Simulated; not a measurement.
# Current across vacuum gaps: Re(0001) / 4.75 Å vacuum / Re(0001) and others

Aim: how fast does the conductance fall with the vacuum gap, starting from Re(0001) / 4.75 Å vacuum / Re(0001)?

Calculated with an electronic-structure code; plane-wave DFT, PBEsol, PAW files; density and current solved under bias between two reservoirs (Landauer), atoms on ideal sites; PAW set soft_1.

### Step 1. The structure

The cell holds 22 atoms: 22 Re. Its edges and angles: a = 2.761 Å, b = 2.761 Å, c = 63.332 Å, α = 90.0°, β = 90.0°, γ = 120.0°. It derives from Re. Regions: left lead, 11 atoms (11 Re); right lead, 11 atoms (11 Re). Vacuum lies along c.

### Step 2. The sweep at 4.75 Å

The density is solved on a 8×8 mesh with one point along the slab's normal, since vacuum closes the cell; the transmission takes a finer 18×18 mesh, because tunnelling weighs small parts of the zone. The current is taken at 300 K, and the energy step of 0.036 eV resolves that Fermi function; the density is filled with the wider smearing of 0.1 eV, which the coarser mesh needs. The outer part of each lead acts as a reservoir.

Input file input.yaml:

```yaml
crystal:
  lattice:
    - [2.7608, 0.0, 0.0]
    - [-1.3804, 2.3909229348, 0.0]
    - [0.0, 0.0, 63.332]
  atoms:
    - { symbol: Re, position: [0.3333333333, 0.6666666667, 0.1105286427] }
    - { symbol: Re, position: [0.6666666667, 0.3333333333, 0.1457256995] }
    - { symbol: Re, position: [0.3333333333, 0.6666666667, 0.1809227563] }
    - { symbol: Re, position: [0.6666666667, 0.3333333333, 0.216119813] }
    - { symbol: Re, position: [0.3333333333, 0.6666666667, 0.2513168698] }
    - { symbol: Re, position: [0.6666666667, 0.3333333333, 0.2865139266] }
    - { symbol: Re, position: [0.3333333333, 0.6666666667, 0.3217109834] }
    - { symbol: Re, position: [0.6666666667, 0.3333333333, 0.3569080402] }
    - { symbol: Re, position: [0.3333333333, 0.6666666667, 0.3921050969] }
    - { symbol: Re, position: [0.6666666667, 0.3333333333, 0.4273021537] }
    - { symbol: Re, position: [0.3333333333, 0.6666666667, 0.4624992105] }
    - { symbol: Re, position: [0.3333333333, 0.6666666667, 0.5375007895] }
    - { symbol: Re, position: [0.6666666667, 0.3333333333, 0.5726978463] }
    - { symbol: Re, position: [0.3333333333, 0.6666666667, 0.6078949031] }
    - { symbol: Re, position: [0.6666666667, 0.3333333333, 0.6430919598] }
    - { symbol: Re, position: [0.3333333333, 0.6666666667, 0.6782890166] }
    - { symbol: Re, position: [0.6666666667, 0.3333333333, 0.7134860734] }
    - { symbol: Re, position: [0.3333333333, 0.6666666667, 0.7486831302] }
    - { symbol: Re, position: [0.6666666667, 0.3333333333, 0.783880187] }
    - { symbol: Re, position: [0.3333333333, 0.6666666667, 0.8190772437] }
    - { symbol: Re, position: [0.6666666667, 0.3333333333, 0.8542743005] }
    - { symbol: Re, position: [0.3333333333, 0.6666666667, 0.8894713573] }
kpoints:
  mp_grid: { grid: [8, 8, 1] }
hamiltonian:
  xc: pbesol
  pseudopotentials: { kind: paw, paw: { folder: soft_1 }, xc_functional: pbe }
scf:
  occupations: { method: fermi_dirac, width: 0.1 }
  max_iter: 80
output:
  current_voltage:
    leads: [[4, 6], [15, 17]]
    bias: [0.6]
    kmesh: [18, 18]
    de: 0.036
    electrode_ends: [10, 11]
  write_potential: true
  write_density: true
  volumetric_format: npy
  elf: true
```

Run with:

```
$ dft run input.yaml --threads 4 --pin off --max-ram 15360MiB --backend cpu --events-out ev --progress --plain --runs-dir out
```

Numbers of over 12 decimals in the logs are rounded to 6 here.

The program printed:

```text
Engine: dft, aarch64-unknown-linux-gnu
Pseudopotentials: kind: paw
Pseudopotential: Re, paw, valence charge 15, recommended cutoff 420 eV (normal), soft_1/Re.paw
Functional definition: PBEsol
  exchange = pbesol_x
  correlation = pbesol_c
Crystal: 22 atoms, lattice volume = 418.046 Å³
Basis set: ecut = 420 eV, 8149 PW (Γ)
Bands: 198, of which v1, the nominal top of the filled ones, is band 165 counted from 1 (164 counted from 0)
Symmetry: 12 space group operations
Space group: P-6m2 (ITA 187), of the structure as read, at distance tolerance 7.5e-5 Å
k-points: 10 of 64 (time reversal used)
Non-local potential: Re, projectors of the file, l = 0: 3, l = 1: 2, l = 2: 2, l = 3: 1
PAW form: soft (Blöchl's): semilocal exchange-correlation on the pseudo side does not see the compensation charge
PAW frozen core: Re, regenerated for the run's functional, and the local potential with it (the file was generated under x = pbe(κ = 0.804, μ = 0.219515), c = pbe(β = 0.066725))
PAW one-centre angular grid: Re, 590 points (default); XC on 64 Gauss nodes
Initial density: superposition of atomic densities (neutral atoms: chi_scale 0, normalization atom)
Initial wavefunctions: pseudopotential atomic-orbital guess
Functional: x = pbesol(κ = 0.804, μ = 0.123457), c = pbesol(β = 0.046)
SCF iter   1: F=—  HF=-236246.754057 eV  |F-HF|=—  |Δ(HF+E_count)|=         —  Δρ=6.04e-2  dr2=2.27e2  ethr=3.10e-3  ⟨swp⟩=7.5  Hψ=8298  notcnv=0  defer=4
preconditioner: auto → LDOS  [metal: Δε(μ)=0.089 eV  Ē_g=5.644 eV  σ=0.100 eV  W_gap=0.22  n_scr=52 (ndim 8)  ℏωp=22.5 eV  f_vac=0.186  D(μ)=13.38/eV (n_scr^D=48)  β→1.0]
SCF iter   2: F=—  HF=-236243.238441 eV  |F-HF|=—  |Δ(HF+E_count)|=    3.52e0  Δρ=4.38e-2  dr2=1.28e2  ethr=3.10e-3  ⟨swp⟩=3.5  Hψ=4885  notcnv=0  defer=68
SCF iter   3: F=—  HF=-236239.200938 eV  |F-HF|=—  |Δ(HF+E_count)|=    4.04e0  Δρ=7.10e-3  dr2=2.14e0  ethr=3.10e-3  ⟨swp⟩=3.5  Hψ=4063  notcnv=0  defer=68
SCF iter   4: F=—  HF=-236239.110546 eV  |F-HF|=—  |Δ(HF+E_count)|=   9.04e-2  Δρ=2.58e-3  dr2=3.37e-1  ethr=6.50e-4  ⟨swp⟩=2.2  Hψ=3049  notcnv=0  defer=66
SCF iter   5: F=—  HF=-236239.101047 eV  |F-HF|=—  |Δ(HF+E_count)|=   9.50e-3  Δρ=1.19e-3  dr2=5.37e-2  ethr=1.02e-4  ⟨swp⟩=2.1  Hψ=2574  notcnv=0  defer=66
SCF iter   6: F=—  HF=-236239.099139 eV  |F-HF|=—  |Δ(HF+E_count)|=   1.91e-3  Δρ=3.67e-4  dr2=2.88e-3  ethr=1.63e-5  ⟨swp⟩=2.0  Hψ=2648  notcnv=0  defer=66
SCF iter   7: F=—  HF=-236239.098952 eV  |F-HF|=—  |Δ(HF+E_count)|=   1.88e-4  Δρ=1.60e-4  dr2=6.36e-4  ethr=8.72e-7  ⟨swp⟩=2.8  Hψ=3373  notcnv=0  defer=66
SCF iter   8: F=—  HF=-236239.098964 eV  |F-HF|=—  |Δ(HF+E_count)|=   1.29e-5  Δρ=6.46e-5  dr2=7.51e-5  ethr=1.93e-7  ⟨swp⟩=2.0  Hψ=2522  notcnv=0  defer=66
SCF iter   9: F=—  HF=-236239.100121 eV  |F-HF|=—  |Δ(HF+E_count)|=   1.16e-3  Δρ=1.96e-5  dr2=4.53e-6  ethr=2.27e-8  ⟨swp⟩=2.3  Hψ=2912  notcnv=0  defer=66
SCF iter  10: F=—  HF=-236239.100121 eV  |F-HF|=—  |Δ(HF+E_count)|=   3.71e-7  Δρ=6.18e-6  dr2=7.85e-7  ethr=1.37e-9  ⟨swp⟩=2.9  Hψ=3664  notcnv=0  defer=66
SCF iter  11: F=-236239.100121 eV  HF=-236239.100121 eV  |F-HF|=9.08e-9  |Δ(HF+E_count)|=   4.22e-9  Δρ=2.23e-6  dr2=3.74e-8  ethr=3.03e-11  ⟨swp⟩=7.8  Hψ=7305  notcnv=0
SCF 1 converged in 11 iterations: F = -236239.100121 eV  dr2 = 3.74e-8
  greatest PAW one-centre occupation: 0.999 electrons in one spin orbital (limit 2), on the Re atom at site 15 (counted from 0), in its partial waves of l = 0
bias +0 V, iteration  1: dr2 2.28e-1 eV, mean Fermi level 17.4255 eV
bias +0 V, iteration  2: dr2 2.07e-3 eV, mean Fermi level 17.4246 eV
bias +0 V, iteration  3: dr2 9.43e-4 eV, mean Fermi level 17.4257 eV
bias +0 V, iteration  4: dr2 4.40e-5 eV, mean Fermi level 17.4260 eV
bias +0 V, iteration  5: dr2 2.59e-6 eV, mean Fermi level 17.4264 eV
bias +0 V, iteration  6: dr2 1.77e-7 eV, mean Fermi level 17.4266 eV
bias +0 V, iteration  7: dr2 2.22e-8 eV, mean Fermi level 17.4266 eV
bias +0.6 V, iteration  1: dr2 6.70e2 eV, mean Fermi level 17.4431 eV
bias +0.6 V, iteration  2: dr2 1.10e2 eV, mean Fermi level 17.4222 eV
bias +0.6 V, iteration  3: dr2 2.88e0 eV, mean Fermi level 17.4279 eV
bias +0.6 V, iteration  4: dr2 4.43e-2 eV, mean Fermi level 17.4277 eV
bias +0.6 V, iteration  5: dr2 1.88e-3 eV, mean Fermi level 17.4281 eV
bias +0.6 V, iteration  6: dr2 1.64e-4 eV, mean Fermi level 17.4280 eV
bias +0.6 V, iteration  7: dr2 6.58e-5 eV, mean Fermi level 17.4280 eV
bias +0.6 V, iteration  8: dr2 2.99e-6 eV, mean Fermi level 17.4280 eV
bias +0.6 V, iteration  9: dr2 3.19e-7 eV, mean Fermi level 17.4280 eV
bias +0.6 V, iteration 10: dr2 3.83e-8 eV, mean Fermi level 17.4280 eV
transmission: 156 of 1554 steps passed
transmission: 311 of 1554 steps passed
[...]
transmission: 1554 of 1554 steps passed
WARN: The output density's exchange-correlation potential varies sharply where the density is thin. Do not read a vacuum level from v_tot or v_xc, or from such a field of the output density. On a cell that repeats whose density bears no net charge and no dipole along the vacuum's axis use v_es (v_loc + v_h of the components); under efield.dipole_correction with no amplitude use v_es + v_field, which holds any externa [...]
SCF converged after 11 iterations
Free energy (F): -236239.100121 eV
Harris-Foulkes:  -236239.100121 eV  (|F-HF|=9.08e-9)
Internal energy: -236238.412388 eV  (E = F + TS)
E sigma→0 (E₀):  -236238.756255 eV
Entropy (-TS):   -0.687733 eV (-31.261 meV/atom)
Fermi energy:    17.418618 eV
--- Per-component energies (eV) ---
  E_band       = -3739.403580
  E_kinetic    = 11487.751874
  E_local      = -473270.496653  (includes V_loc(G=0)·N_el)
  E_nonlocal   = 1820.234657
  E_hartree    = 232985.486930
  E_xc         = -7783.572509
  E_vxc        = -6367.660047  (∫ρ·V_xc dr)
  E_paw        = -188672.011098  (= ΣΔE_a)
  E_vpaw       = -3380.158212  (= ΣTr[D̂ρ^β])
  E_aug_tail   = 0.001097  (compensation charges beyond the density's cutoff)
  E_ewald      = 187189.060130
  E_core_change = 5.133185  (= ΣΔE_core)
  E_smearing   = -0.687733  (= −TS)
  E_closure    = -0.000000  (closes the sum)
  Σ components = -236239.100121   (vs F -236239.100121, Δ=0.00e0)
--- Band table (eV; the first three rows and the last of 10) ---
  k-point 0: bands = [... 161 lower, 16.3396, 16.3396, 16.4858, 16.4858, 16.4860, 16.4860, 16.5832, 16.6234, ... 29 higher]
  k-point 1: bands = [... 161 lower, 16.4772, 16.4773, 16.5326, 16.5907, 16.6337, 16.6339, 16.6577, 16.7091, ... 29 higher]
  k-point 2: bands = [... 161 lower, 16.7681, 17.0214, 17.0218, 17.2997, 17.3003, 17.5899, 17.5964, 17.5969, ... 29 higher]
  k-point 9: bands = [... 161 lower, 17.2732, 17.3671, 17.3701, 17.5690, 17.5732, 17.9460, 17.9530, 18.5367, ... 29 higher]
--- Current–voltage curve ---
  leads      : [4, 6] from 7.00 to 29.29 and [15, 17] from 34.04 to 56.33 Å, reservoirs outside 21.19 and 42.15
  electrodes : end at 29.29 and 34.04 Å
  density    : 293 bands, filled at a thermal energy of 1.000e-1 eV; current at 300 K
  bias (V)   current (A)   every other point   every other energy   edges, levels   drop (V)   electrons moved   misfit (meV)   iterations
        +0      0.0000e0            0.0000e0             0.0000e0        0.0000e0     +0.000            0.00e0          102.8   7
      +0.6     3.8375e-6           2.0716e-6            3.8431e-6       6.8388e-8     +0.549           5.03e-3          116.8   10
  At 0 V the conductance is 8.3802e-6 S, 1.2696e14 S/m².
```

Run time: 6.2 min. Hardware: 4 threads of Arm Neoverse V1, shared host; peak memory 3.3 GiB.

Numbers from this step:

```
free energy                               : -236239.1001 eV
energy at zero smearing                   : -236238.7563 eV
Fermi energy                              : 17.42 eV
conductance at 0 V                        : 1.27e14 S/m²
conductance at 0 V per cell               : 0.1082 G₀
current at 0.6 V                          : 3.84e-6 A
voltage drop at 0.6 V                     : 0.5492 V
cell area                                 : 6.601 Å²
I/V at the lowest positive bias, per cell : 0.08255 G₀
```

Cell area 6.601 Å². Table of current through one cell, I by bias:

| bias (V) | current through one cell, I (μA) |
| --- | --- |
| 0.000 | 0 |
| 0.600 | 3.84 |

Curves for up to five of the biases; the window between the two Fermi levels is ±V/2. Table of transmission per spin, zone mean by energy, zero at the mean Fermi level; read off at these points:

| energy (eV) | 0 V | 0.6 V |
| --- | --- | --- |
| -0.576 | - | 0.105 |
| -0.540 | - | 0.0755 |
| -0.504 | - | 0.0665 |
| -0.468 | - | 0.0665 |
| -0.432 | - | 0.0808 |
| -0.360 | - | 0.0727 |
| -0.324 | - | 0.0700 |
| -0.288 | 0.180 | 0.0533 |
| -0.252 | 0.148 | 0.0602 |
| -0.216 | 0.139 | 0.0878 |
| -0.180 | 0.123 | 0.101 |
| -0.144 | 0.0986 | 0.108 |
| -0.108 | 0.0833 | 0.0963 |
| -0.072 | 0.0791 | 0.101 |
| -0.036 | 0.0702 | 0.104 |
| 0.000 | 0.0919 | 0.0908 |
| 0.036 | 0.142 | 0.0892 |
| 0.072 | 0.173 | 0.0705 |
| 0.108 | 0.149 | 0.0751 |
| 0.144 | 0.146 | 0.0753 |
| 0.180 | 0.145 | 0.0798 |
| 0.216 | 0.147 | 0.0621 |
| 0.252 | 0.165 | 0.0632 |
| 0.288 | 0.198 | 0.0847 |
| 0.324 | - | 0.0904 |
| 0.360 | - | 0.0870 |
| 0.432 | - | 0.0781 |
| 0.468 | - | 0.0758 |
| 0.504 | - | 0.0896 |
| 0.540 | - | 0.111 |
| 0.576 | - | 0.129 |

Open channels of the leads at 0 V, zone mean against energy, zero at the Fermi level:

| energy (eV) | channels left | channels right |
| --- | --- | --- |
| -0.288 | 1.38 | 1.38 |
| -0.252 | 1.36 | 1.36 |
| -0.216 | 1.48 | 1.48 |
| -0.180 | 1.41 | 1.41 |
| -0.144 | 1.41 | 1.41 |
| -0.108 | 1.30 | 1.30 |
| -0.072 | 1.32 | 1.32 |
| -0.036 | 1.28 | 1.28 |
| 0.000 | 1.31 | 1.31 |
| 0.036 | 1.33 | 1.33 |
| 0.072 | 1.35 | 1.35 |
| 0.108 | 1.30 | 1.30 |
| 0.144 | 1.30 | 1.30 |
| 0.180 | 1.33 | 1.33 |
| 0.216 | 1.36 | 1.36 |
| 0.252 | 1.32 | 1.32 |
| 0.288 | 1.38 | 1.38 |

Hartree potential energy less that at 0 V, planar mean, 0.6 V against z:

z (Å), Hartree potential energy less that at 0 V, planar mean, 0.6 V (eV) and a bar from the least value:
```
      0.0      0.000 ###############
      2.5      0.146 ######################
      5.0      0.282 #############################
      7.5      0.301 ##############################
     10.0      0.301 ##############################
     12.5      0.300 ##############################
     15.0      0.296 ##############################
     17.5      0.287 #############################
     20.0      0.284 #############################
     22.5      0.269 ############################
     25.0      0.268 ############################
     27.5      0.253 ############################
     30.0      0.240 ###########################
     32.5     -0.161 #######
     35.0     -0.249 ##
     37.5     -0.252 ##
     40.0     -0.266 ##
     42.5     -0.284 #
     45.0     -0.285 #
     47.5     -0.292 
     50.0     -0.296 
     52.5     -0.298 
     55.0     -0.298 
     57.5     -0.298 
     60.0     -0.194 #####
     62.5     -0.049 ############
```

Electrostatic potential energy in the ca plane at fractional y = 0.667, with atoms of Re within 0.2 Å of it. With pseudopotentials it is smooth inside the atoms' cores, unlike the true potential.

Values in eV, 5 rows by 16 columns, each cell a mean:
```
 -5  16  14  15 -11  11  14  16   1  -3  16  14  20  22  23  23
  3  11  -4  14  -1  13  -1   7   7   4  10  -3  18  22  23  23
 15  -7 -47   7  15  13 -40 -20  15  15 -12 -45  10  22  22  23
 17 -11 -53   5  17  13 -46 -25  17  17 -17 -51   8  22  22  23
  9   6 -18  12   7  14 -14  -1  11   9   4 -17  16  22  23  23
```
Columns run along c (16.0 Å, from fractional 0.72 to 0.97 of the cell; values clipped at the 3rd and 97th percentile), rows up along a (2.8 Å). Atoms in or near the plane, at fractional coordinates: Re at (0.75, 0.33), Re at (0.82, 0.33), Re at (0.89, 0.33).

Valence density in the ca plane at fractional y = 0.667, with atoms of Re within 0.2 Å of it. It is the smooth field of the valence electrons, not physical close to the nuclei.

Ten even steps from '0' (0.0 e/Å³) to '9' (6.9 e/Å³), each cell a mean:
```
21000000000121000000000122100000000000000000
21000000000121000000000122100000000000000000
11000121000111000111000011000111100000000000
00001464100000001365200000000256300000000000
00003898300000002799410000001599610000000000
00003898300000002799410000001599610000000000
00001575200000001466200000001366300000000000
10000121000011000121100011000122100000000000
```
Columns run along c (16.0 Å, from fractional 0.72 to 0.97 of the cell), rows up along a (2.8 Å). Atoms in or near the plane, at fractional coordinates: Re at (0.75, 0.33), Re at (0.82, 0.33), Re at (0.89, 0.33).

ELF in the ca plane at fractional y = 0.667, with atoms of Re within 0.2 Å of it. It is the smooth field of the valence electrons, not physical close to the nuclei.

Ten even steps from '0' (0.00) to '9' (0.72), each cell a mean:
```
64345444543465345444453355335444555421000000
64345444543465345444453465335444555421000000
44443454344444344455344344344455433211000000
34544898545434554799635433454699732110000000
45547979745545645988845544554888951100000000
45547979745545645978845654554888951100000000
34545898545434544899635443454799832110000000
43443464344343353455344343354455433211000000
```
Columns run along c (16.0 Å, from fractional 0.72 to 0.97 of the cell), rows up along a (2.8 Å). Atoms in or near the plane, at fractional coordinates: Re at (0.75, 0.33), Re at (0.82, 0.33), Re at (0.89, 0.33).

I/V at 0.6 V is 0.08255 G0 per cell. The conductance at 0 V is 1.3 times that: the 0 V transmission averaged over ±0.3 eV is 0.13; the step from there to 0.083 is the change of the transmission under bias.

By hand: at 0.6 V the transmission averages 0.0825 per spin between −V/2 and V/2, so I ≈ G0 T V = 7.748×10⁻⁵ S × 0.0825 × 0.6 V = 3.8e-6 A, against 3.8e-6 A from the program's sum.

### Step 3. Gap of 6.5 Å, plane to plane

The electrodes are moved to 6.5 Å; the physical settings stay.

The cell differs from the one that the last finished run ended in (c 63.332 → 65.082 Å).

Input file input.yaml:

```yaml
crystal:
  lattice:
    - [2.7608, 0.0, 0.0]
    - [-1.3804, 2.3909229348, 0.0]
    - [0.0, 0.0, 65.082]
  atoms:
    - { symbol: Re, position: [0.3333333333, 0.6666666667, 0.1075566209] }
    - { symbol: Re, position: [0.6666666667, 0.3333333333, 0.1418072585] }
    - { symbol: Re, position: [0.3333333333, 0.6666666667, 0.1760578962] }
    - { symbol: Re, position: [0.6666666667, 0.3333333333, 0.2103085338] }
    - { symbol: Re, position: [0.3333333333, 0.6666666667, 0.2445591715] }
    - { symbol: Re, position: [0.6666666667, 0.3333333333, 0.2788098092] }
    - { symbol: Re, position: [0.3333333333, 0.6666666667, 0.3130604468] }
    - { symbol: Re, position: [0.6666666667, 0.3333333333, 0.3473110845] }
    - { symbol: Re, position: [0.3333333333, 0.6666666667, 0.3815617221] }
    - { symbol: Re, position: [0.6666666667, 0.3333333333, 0.4158123598] }
    - { symbol: Re, position: [0.3333333333, 0.6666666667, 0.4500629974] }
    - { symbol: Re, position: [0.3333333333, 0.6666666667, 0.5499370026] }
    - { symbol: Re, position: [0.6666666667, 0.3333333333, 0.5841876402] }
    - { symbol: Re, position: [0.3333333333, 0.6666666667, 0.6184382779] }
    - { symbol: Re, position: [0.6666666667, 0.3333333333, 0.6526889155] }
    - { symbol: Re, position: [0.3333333333, 0.6666666667, 0.6869395532] }
    - { symbol: Re, position: [0.6666666667, 0.3333333333, 0.7211901908] }
    - { symbol: Re, position: [0.3333333333, 0.6666666667, 0.7554408285] }
    - { symbol: Re, position: [0.6666666667, 0.3333333333, 0.7896914662] }
    - { symbol: Re, position: [0.3333333333, 0.6666666667, 0.8239421038] }
    - { symbol: Re, position: [0.6666666667, 0.3333333333, 0.8581927415] }
    - { symbol: Re, position: [0.3333333333, 0.6666666667, 0.8924433791] }
kpoints:
  mp_grid: { grid: [8, 8, 1] }
hamiltonian:
  xc: pbesol
  pseudopotentials: { kind: paw, paw: { folder: soft_1 }, xc_functional: pbe }
scf:
  occupations: { method: fermi_dirac, width: 0.1 }
  max_iter: 80
output:
  current_voltage:
    leads: [[4, 6], [15, 17]]
    bias: [0.6]
    kmesh: [18, 18]
    de: 0.036
    electrode_ends: [10, 11]
  write_potential: true
  write_density: true
  volumetric_format: npy
```

The program printed:

```text
[...]
Crystal: 22 atoms, lattice volume = 429.597 Å³
Basis set: ecut = 420 eV, 8383 PW (Γ)
Bands: 198, of which v1, the nominal top of the filled ones, is band 165 counted from 1 (164 counted from 0)
Symmetry: 12 space group operations
[...]
k-points: 10 of 64 (time reversal used)
[...]
k-point 2: bands = [... 161 lower, 16.1637, 16.4176, 16.4176, 16.6963, 16.6963, 16.9929, 16.9929, 17.1571, ... 29 higher]
  k-point 9: bands = [... 161 lower, 16.6684, 16.7646, 16.7647, 16.9673, 16.9675, 17.3461, 17.3465, 17.9394, ... 29 higher]
--- Current–voltage curve ---
[...]
electrodes : end at 29.29 and 35.79 Å
  density    : 296 bands, filled at a thermal energy of 1.000e-1 eV; current at 300 K
[...]
At 0 V the conductance is 4.6337e-7 S, 7.0199e12 S/m².
[key lines of the parts left out:]
SCF converged after 11 iterations
Free energy (F): -236239.015211 eV
Fermi energy:    16.814605 eV
```

Run time: 6.6 min. Hardware: 4 threads; peak memory 3.1 GiB.

Numbers from this step:

* free energy: -236239.0152 eV
* energy at zero smearing: -236238.6743 eV
* Fermi energy: 16.81 eV
* conductance at 0 V: 7.02e12 S/m²
* conductance at 0 V per cell: 0.005980 G₀
* current at 0.6 V: 2.74e-7 A
* voltage drop at 0.6 V: 0.5945 V
* I/V at the lowest positive bias, per cell: 0.005891 G₀

Cell area 6.601 Å². The current through one cell, I by bias:

| bias (V) | current through one cell, I (nA) |
| --- | --- |
| 0.000 | 0 |
| 0.600 | 274 |

I/V at 0.6 V is 0.005891 G0 per cell, against 0.08255 at 4.75 Å.

[end of part 1 of 2]

[Logs are printed without paths, hosts, clocks, repeated set-up lines and the standing remarks that a program may print on its own settings, such as how far it seeks lower states.]

[Hosts, paths, dates, database ids (printed as entryN), source tags and the programs' standing remarks are cut or masked in the printed files.]
